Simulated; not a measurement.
# Minibands of GaN/AlN superlattices

Aim: gap, minibands and decay constants of GaN/AlN superlattices of several periods. The crystals are GaN zinc blende(001) and AlN zinc blende(001), on a common net of side 3.217 Å (+0.0 % and +3.4 % against typed lattice constants near PBE's). Layer spacings come from each crystal relaxed along the normal on that net, and the joins take bond lengths estimated from both crystals. The stacks are then relaxed. The first steps treat the bulk crystals alone.

Program: an electronic-structure code. Level of theory: PBE DFT, plane waves, PAW files, in the first sound run; inputs show where later runs differ. Results are calculated unless marked as measured.

## Step 1: Starting point

The structure is cubic, space group F-43m (No. 216). The conventional cell has a = 4.550 Å, b = 4.550 Å, c = 4.550 Å, α = 90.00°, β = 90.00°, γ = 90.00°. Nearest to Ga lie 4 N at 1.97 Å. Nearest to N lie 4 Ga at 1.97 Å. Farther neighbours and most contacts between anions are not listed.

Coordinates:

```cif
data_structure
_symmetry_space_group_name_H-M 'P 1'
_symmetry_Int_Tables_number 1
_cell_length_a 3.2173
_cell_length_b 3.2173
_cell_length_c 4.5500
_cell_angle_alpha 90.000
_cell_angle_beta 90.000
_cell_angle_gamma 90.000
_cell_volume 47.10
loop_
_atom_site_label
_atom_site_type_symbol
_atom_site_fract_x
_atom_site_fract_y
_atom_site_fract_z
_atom_site_occupancy
Ga1 Ga 0.00000 0.00000 0.00000 1
N2 N 0.50000 0.00000 0.25000 1
Ga3 Ga 0.50000 0.50000 0.50000 1
N4 N 0.00000 0.50000 0.75000 1
```

## Step 2: Relaxing along the normal, strain 0, crystal GaN zinc blende(001)

The crystal is held to the common net and relaxed along the normal.

The input, input.yaml:

```yaml
crystal:
  lattice:
    - [3.2173358544, 0.0, 0.0]
    - [0.0, 3.2173358544, 0.0]
    - [0.0, 0.0, 4.55]
  atoms:
    - { symbol: Ga, position: [0.0, 0.0, 0.0] }
    - { symbol: "N", position: [0.5, 0.0, 0.25] }
    - { symbol: Ga, position: [0.5, 0.5, 0.5] }
    - { symbol: "N", position: [0.0, 0.5, 0.75] }
kpoints:
  mp_grid: { grid: [8, 8, 6] }
scf:
  occupations: { method: fixed }
  max_iter: 120
hamiltonian:
  xc: pbe
output: {}
relax:
  f_tol: 0.01
  max_steps: 40
  cell: { fix: [a, b, angles] }
```

Launch:

```
dft run input.yaml --threads 8 --pin off --max-ram 20480MiB --backend cpu --events-out ev --progress --plain --runs-dir out
```

Numbers of over 12 decimals in the logs are rounded to 6 here.

The program printed:

```text
Engine: dft, aarch64-unknown-linux-gnu
Pseudopotentials: kind: paw
Pseudopotential: Ga, paw, valence charge 13, recommended cutoff 420 eV (normal), Ga.paw
Pseudopotential: N, paw, valence charge 5, recommended cutoff 420 eV (normal), N.paw
Functional definition: PBE
  parameter kappa = 0.804
  parameter beta = 0.066725
  exchange = pbe_x(kappa = kappa, mu = beta*pi^2/3)
  correlation = pbe_c(beta = beta)
Crystal: 4 atoms, lattice volume = 47.098 Å³
Basis set: ecut = 420 eV, 919 PW (Γ), exchange–correlation on 48×48×64 points (8 copies of the dense FFT grid, shifted against one another)
Bands: 22, of which v1, the nominal top of the filled ones, is band 18 counted from 1 (17 counted from 0)
Symmetry: 16 space group operations
Space group: F-43m (ITA 216), of the structure as read, at distance tolerance 3.6e-5 Å
k-points: 60 of 384 (time reversal used)
Non-local potential: Ga, projectors of the file, l = 0: 2, l = 1: 2, l = 2: 3, l = 3: 1
Non-local potential: N, projectors of the file, l = 0: 2, l = 1: 2, l = 2: 1
PAW form: soft (Blöchl's): semilocal exchange-correlation on the pseudo side does not see the compensation charge
PAW one-centre angular grid: Ga, 590 points (default); XC on 64 Gauss nodes
PAW one-centre angular grid: N, 110 points (default); XC on 64 Gauss nodes
Initial density: superposition of atomic densities (neutral atoms: chi_scale 0, normalization atom), corrected by the library's trained network
Initial wavefunctions: pseudopotential atomic-orbital guess
Functional: x = pbe(κ = 0.804, μ = 0.219515), c = pbe(β = 0.066725)
SCF iter   1: F=—  HF=-8335.814822 eV  |F-HF|=—  |Δ(HF+E_count)|=         —  Δρ=6.69e-4  dr2=1.02e-4  ethr=1.77e-3  ⟨swp⟩=4.3  Hψ=4579  notcnv=0  defer=82
preconditioner: auto → none  [insulator: Δε(μ)=1.530 eV  Ē_g=16.314 eV  n_scr=14 (ndim 8)  ℏωp=32.5 eV  f_vac=0.002  ε∞_Penn≈5.0]
SCF iter   2: F=—  HF=-8335.815456 eV  |F-HF|=—  |Δ(HF+E_count)|=   6.34e-4  Δρ=3.67e-4  dr2=2.41e-5  ethr=2.83e-7  ⟨swp⟩=2.9  Hψ=3158  notcnv=0  defer=120
SCF iter   3: F=—  HF=-8335.815568 eV  |F-HF|=—  |Δ(HF+E_count)|=   1.12e-4  Δρ=1.74e-4  dr2=5.35e-6  ethr=6.70e-8  ⟨swp⟩=2.0  Hψ=2293  notcnv=0  defer=48
SCF iter   4: F=—  HF=-8335.815597 eV  |F-HF|=—  |Δ(HF+E_count)|=   2.86e-5  Δρ=5.72e-5  dr2=8.81e-7  ethr=1.49e-8  ⟨swp⟩=2.0  Hψ=2400  notcnv=0  defer=88
iter 5 did not close the SCF: its close was put off for the readings that it lacked (scf_convergence_deferred on its scf_iter line)
SCF iter   5: F=-8335.815598 eV  HF=-8335.815598 eV  |F-HF|=1.49e-8  |Δ(HF+E_count)|=   1.29e-6  Δρ=8.36e-6  dr2=1.61e-8  ethr=2.45e-9  ⟨swp⟩=2.5  Hψ=2338  notcnv=0  defer=100
SCF iter   6: F=-8335.815598 eV  HF=-8335.815598 eV  |F-HF|=1.18e-8  |Δ(HF+E_count)|=   4.76e-8  Δρ=7.02e-6  dr2=1.16e-8  ethr=4.48e-11  ⟨swp⟩=2.0  Hψ=4994  notcnv=0
SCF 1 converged in 6 iterations: F = -8335.815598 eV  dr2 = 1.16e-8
  greatest PAW one-centre occupation: 0.995 electrons in one spin orbital (limit 2), on the Ga atom at site 2 (counted from 0), in its partial waves of l = 2
relax step   1: F+E_penalty+E_count = -8335.81559818 eV  Δ(F+E_penalty+E_count) = +0.000e0 eV  max|allowed force component| = 3.469e-17 eV/Å  Δτ_max = 0.0000 Å  P = -0.171 GPa  Ω = 47.098 Å³  fix = [a, b, alpha, beta, gamma]  reactions: a -0.167, b -0.167 GPa  (6 SCF iters, dr2 threshold 1.00e-7 eV, accepted)
Crystal: 4 atoms, lattice volume = 47.077 Å³
Initial density: handed on by an earlier stage of this run
Initial wavefunctions: those handed on with the density
iter 1 solved again at ethr=1.21e-8 eV; its pass at ethr=3.10e-3 eV (dr2=4.34e-6 eV) is discarded
SCF iter   1: F=—  HF=-8335.815639 eV  |F-HF|=—  |Δ(HF+E_count)|=         —  Δρ=9.59e-5  dr2=4.56e-6  ethr=1.21e-8  ⟨swp⟩=2.1  Hψ=5910  notcnv=0
automatic band count: iteration 1 solves 21 bands in place of 22: the levels show a gap, and the empty bands left out lie too high to hold charge; the band table lists the bands solved (type scf.n_extra_bands for more)
preconditioner: auto → none  [insulator: Δε(μ)=1.537 eV  Ē_g=15.813 eV  n_scr=14 (ndim 8)  ℏωp=32.5 eV  f_vac=0.002  ε∞_Penn≈5.2]
SCF iter   2: F=—  HF=-8335.815681 eV  |F-HF|=—  |Δ(HF+E_count)|=   4.21e-5  Δρ=5.03e-5  dr2=9.43e-7  ethr=1.21e-8  ⟨swp⟩=2.0  Hψ=2337  notcnv=0
SCF iter   3: F=-8335.815681 eV  HF=-8335.815681 eV  |F-HF|=1.03e-8  |Δ(HF+E_count)|=   2.23e-7  Δρ=1.40e-5  dr2=6.13e-8  ethr=2.19e-10  ⟨swp⟩=3.0  Hψ=5296  notcnv=0
SCF 2 converged in 3 iterations: F = -8335.815681 eV  dr2 = 6.13e-8
relax step   2: F+E_penalty+E_count = -8335.81568066 eV  Δ(F+E_penalty+E_count) = -8.248e-5 eV  max|allowed force component| = 8.327e-17 eV/Å  Δτ_max = 0.0000 Å  P = -0.090 GPa  Ω = 47.077 Å³  energy of the carried Pulay correction = +6.659e-5 eV  fix = [a, b, alpha, beta, gamma]  reactions: a -0.106, b -0.106 GPa  (3 SCF iters, dr2 threshold 7.89e-8 eV, accepted)
Crystal: 4 atoms, lattice volume = 47.066 Å³
iter 1 solved again at ethr=3.55e-9 eV; its pass at ethr=3.10e-3 eV (dr2=1.28e-6 eV) is discarded
SCF iter   1: F=—  HF=-8335.815672 eV  |F-HF|=—  |Δ(HF+E_count)|=         —  Δρ=5.18e-5  dr2=1.34e-6  ethr=3.55e-9  ⟨swp⟩=2.1  Hψ=5890  notcnv=0
automatic band count: iteration 1 solves 21 bands in place of 22: the levels show a gap, and the empty bands left out lie too high to hold charge; the band table lists the bands solved (type scf.n_extra_bands for more)
preconditioner: auto → none  [insulator: Δε(μ)=1.537 eV  Ē_g=15.814 eV  n_scr=14 (ndim 8)  ℏωp=32.5 eV  f_vac=0.002  ε∞_Penn≈5.2]
SCF iter   2: F=—  HF=-8335.815715 eV  |F-HF|=—  |Δ(HF+E_count)|=   4.29e-5  Δρ=2.97e-5  dr2=2.92e-7  ethr=3.55e-9  ⟨swp⟩=2.0  Hψ=2336  notcnv=0
SCF iter   3: F=—  HF=-8335.815715 eV  |F-HF|=—  |Δ(HF+E_count)|=   4.58e-8  Δρ=1.09e-5  dr2=3.69e-8  ethr=8.10e-10  ⟨swp⟩=2.0  Hψ=1639  notcnv=0
SCF iter   4: F=-8335.815715 eV  HF=-8335.815715 eV  |F-HF|=2.34e-9  |Δ(HF+E_count)|=   1.37e-8  Δρ=2.97e-6  dr2=2.63e-9  ethr=2.32e-11  ⟨swp⟩=4.0  Hψ=4735  notcnv=0
SCF 3 converged in 4 iterations: F = -8335.815715 eV  dr2 = 2.63e-9
relax step   3: F+E_penalty+E_count = -8335.81571473 eV  Δ(F+E_penalty+E_count) = -3.407e-5 eV  max|allowed force component| = 2.064e-16 eV/Å  Δτ_max = 0.0000 Å  P = -0.051 GPa  Ω = 47.066 Å³  energy of the carried Pulay correction = +9.876e-5 eV  fix = [a, b, alpha, beta, gamma]  reactions: a -0.076, b -0.076 GPa  (4 SCF iters, dr2 threshold 8.37e-9 eV, accepted)
Initial wavefunctions: pseudopotential atomic-orbital guess (no wavefunctions were taken with the density)
iter 1 solved again at ethr=2.18e-8 eV; its pass at ethr=3.10e-3 eV (dr2=7.86e-6 eV) is discarded
SCF iter   1: F=—  HF=-8335.815597 eV  |F-HF|=—  |Δ(HF+E_count)|=         —  Δρ=4.61e-6  dr2=3.34e-9  ethr=2.18e-8  ⟨swp⟩=3.1  Hψ=8564  notcnv=0  defer=117
preconditioner: auto → none  [insulator: Δε(μ)=1.537 eV  Ē_g=16.324 eV  n_scr=14 (ndim 8)  ℏωp=32.5 eV  f_vac=0.002  ε∞_Penn≈5.0]
SCF iter   2: F=—  HF=-8335.815637 eV  |F-HF|=—  |Δ(HF+E_count)|=   4.04e-5  Δρ=2.88e-6  dr2=2.05e-9  ethr=9.29e-12  ⟨swp⟩=2.0  Hψ=2405  notcnv=0  defer=44
SCF iter   3: F=—  HF=-8335.815637 eV  |F-HF|=—  |Δ(HF+E_count)|=  6.38e-10  Δρ=1.54e-6  dr2=3.09e-10  ethr=5.69e-12  ⟨swp⟩=2.0  Hψ=2192  notcnv=0  defer=44
SCF iter   4: F=—  HF=-8335.815637 eV  |F-HF|=—  |Δ(HF+E_count)|=  4.49e-10  Δρ=5.82e-7  dr2=5.84e-11  ethr=1.00e-12  ⟨swp⟩=2.0  Hψ=1704  notcnv=0  defer=44
SCF iter   5: F=-8335.815637 eV  HF=-8335.815637 eV  |F-HF|=1.82e-12  |Δ(HF+E_count)|=  8.55e-11  Δρ=1.49e-7  dr2=3.44e-12  ethr=1.00e-12  ⟨swp⟩=4.0  Hψ=4775  notcnv=0
SCF 4 converged in 5 iterations: F = -8335.815637 eV  dr2 = 3.44e-12
relax step   4: F+E_penalty+E_count = -8335.81563712 eV  Δ(F+E_penalty+E_count) = +7.762e-5 eV  max|allowed force component| = 2.168e-16 eV/Å  Δτ_max = 0.0000 Å  P = -0.054 GPa  Ω = 47.066 Å³  fix = [a, b, alpha, beta, gamma]  reactions: a -0.078, b -0.078 GPa  stress off target by 5.19e-3 GPa on what of the cell is left free  SCF on the basis re-selected at this cell (its energy is not comparable with the rows above)  (5 SCF iters)
basis re-selected at this cell: Δ(F+E_penalty+E_count) = +7.762e-5 eV, ΔP = -0.003 GPa vs the last step (what re-selecting the basis moved, of the pressure what is left beyond the Pulay correction that the steps carried, after the strain that the cell walked since its last selection, with what the two solves' SCF thresholds leave and, on support functions, any second-order correction that the steps lacked; it is no m [...]
SCF converged after 5 iterations
Free energy (F): -8335.815637 eV
Harris-Foulkes:  -8335.815637 eV  (|F-HF|=1.82e-12)
Internal energy: -8335.815637 eV  (E = F + TS)
E sigma→0 (E₀):  -8335.815637 eV
Fermi energy:    9.235664 eV
--- Per-component energies (eV) ---
  E_band       = -24.679014
  E_kinetic    = 491.976764
  E_local      = -3943.398309  (includes V_loc(G=0)·N_el)
  E_nonlocal   = 948.462625
  E_hartree    = 1810.168012
  E_xc         = -256.802062
  E_vxc        = -267.210220  (∫ρ·V_xc dr)
  E_paw        = -4240.642440  (= ΣΔE_a)
  E_vpaw       = -874.845941  (= ΣTr[D̂ρ^β])
  E_aug_tail   = 0.000063  (compensation charges beyond the density's cutoff)
  E_ewald      = -3145.580290
  E_smearing   = -0.000000  (= −TS)
  E_closure    = 0.000000  (closes the sum)
  Σ components = -8335.815637   (vs F -8335.815637, Δ=0.00e0)
--- Forces (eV/Å), atoms counted from 1 ---
  atom   1  Ga    -0.00000000     0.00000000     0.00000000
  atom   2  N      0.00000000    -0.00000000     0.00000000
  atom   3  Ga    -0.00000000     0.00000000    -0.00000000
  atom   4  N      0.00000000    -0.00000000     0.00000000
  max |Σ_I F_I| component: 2.78e-17 eV/Å
--- Stress (GPa, compression-positive) ---
       -0.077782       0.000000       0.000000
        0.000000      -0.077782       0.000000
        0.000000       0.000000      -0.005191
  P = ⅓ Tr σ = -0.0536 GPa (-0.536 kbar)
--- Relaxed structure (3 steps of the walk, 3 accepted, 1 SCFs on fresh bases) ---
  F+E_penalty+E_count = -8335.81563712 eV   max|allowed force component| = 2.168e-16 eV/Å   (the final SCF, on the basis selected at the relaxed cell)
  cell:  # Å, volume = 47.0661 Å³
    - [3.2173358544, 0.0, 0]
    - [0.0, 3.2173358544, 0]
    - [0, 0, 4.546904]
  atoms:
    - { symbol: Ga, position: [0, 0, 0] }
    - { symbol: N, position: [0.500000, 0, 0.250000] }
    - { symbol: Ga, position: [0.500000, 0.500000, 0.500000] }
    - { symbol: N, position: [0, 0.500000, 0.750000] }
```

Run time: 2.6 s. Hardware: 8 threads of Arm Neoverse V2, shared host; peak memory 0.44 GiB.

Little changed from the start: no atom moved by 0.005 Å and no cell edge by 0.1 %.

Numbers from this step:

- free energy: -8335.8156 eV
- Fermi energy: 9.236 eV
- pressure: -0.05358 GPa

## Step 3: The bulk crystal and its band edges, strain 0, crystal GaN zinc blende(001)

The band edges of this cell are searched, off the mesh as well.

input.yaml, as its differences from that of step 2:

```diff
@@ -4,3 +4,3 @@
     - [0.0, 3.2173358544, 0.0]
-    - [0.0, 0.0, 4.55]
+    - [0.0, 0.0, 4.5469038784]
   atoms:
@@ -12,2 +12,3 @@
   mp_grid: { grid: [8, 8, 6] }
+  band_path: { path: [VBM, CBM], npoints: 24 }
 scf:
@@ -17,6 +18,7 @@
   xc: pbe
-output: {}
-relax:
-  f_tol: 0.01
-  max_steps: 40
-  cell: { fix: [a, b, angles] }
+output:
+  eigenvalues: true
+checkpoint:
+  write: GaN.run
+  compress: false
+  write_wavefunctions: false
```

The program printed:

```text
[...]
Crystal: 4 atoms, lattice volume = 47.066 Å³
Basis set: ecut = 420 eV, 919 PW (Γ)
Bands: 22, of which v1, the nominal top of the filled ones, is band 18 counted from 1 (17 counted from 0)
Symmetry: 16 space group operations
[...]
k-points: 60 of 384 (time reversal used)
[...]
SCF iter   1: F=—  HF=-8335.814897 eV  |F-HF|=—  |Δ(HF+E_count)|=         —  Δρ=6.68e-4  dr2=1.01e-4  ethr=1.77e-3  ⟨swp⟩=4.3  Hψ=4597  notcnv=0  defer=80
[...]
SCF iter   6: F=-8335.815632 eV  HF=-8335.815632 eV  |F-HF|=1.09e-8  |Δ(HF+E_count)|=   4.43e-8  Δρ=6.93e-6  dr2=1.11e-8  ethr=4.52e-11  ⟨swp⟩=3.2  Hψ=5351  notcnv=0
SCF 1 converged in 6 iterations: F = -8335.815632 eV  dr2 = 1.11e-8
[...]
NSCF: frozen V_eff on 40 k-points
[...]
SCF converged after 6 iterations
Free energy (F): -8335.815632 eV
[...]
Internal energy: -8335.815632 eV  (E = F + TS)
E sigma→0 (E₀):  -8335.815632 eV
Fermi energy:    9.235610 eV
[...]
--- Band table (eV; the first three rows and the last of 60) ---
  k-point 0: bands = [... 14 lower, 6.6243, 9.2326, 9.2326, 9.2356, 10.7724, 12.5772, 15.7258, 19.3688]
  k-point 1: bands = [... 14 lower, 6.7715, 8.3666, 9.0168, 9.0168, 11.6702, 12.8278, 15.8114, 18.7615]
  k-point 2: bands = [... 14 lower, 7.1878, 7.1878, 8.4692, 8.4692, 12.9319, 13.4327, 16.0066, 17.5279]
  k-point 59: bands = [... 14 lower, 5.6619, 5.6619, 5.7312, 5.7312, 15.4005, 15.4005, 17.3408, 17.3408]
```

Wall time 1.7 s (8 threads); peak memory 0.43 GiB; 11 s of CPU time.

This step gave:

- gap on the k-mesh: 1.537 eV
- gap on path: 1.537 eV, by band count; negative where bands overlap
- edge places on path: 0, 0 1/A along the path

Levels at VBM (eV): -6.01, -2.61, -2.61, 0.00, 0.00, 0.00, 1.54, 3.34, 6.49.

The searched edges give 1.54 eV, as on the mesh.

(Part 1 of 7 ends here.)

[Logs are printed without paths, hosts, clocks, repeated set-up lines and the standing remarks that a program may print on its own settings, such as how far it seeks lower states.]

[Hosts, paths, dates, database ids (printed as entryN), source tags and the programs' standing remarks are cut or masked in the printed files.]
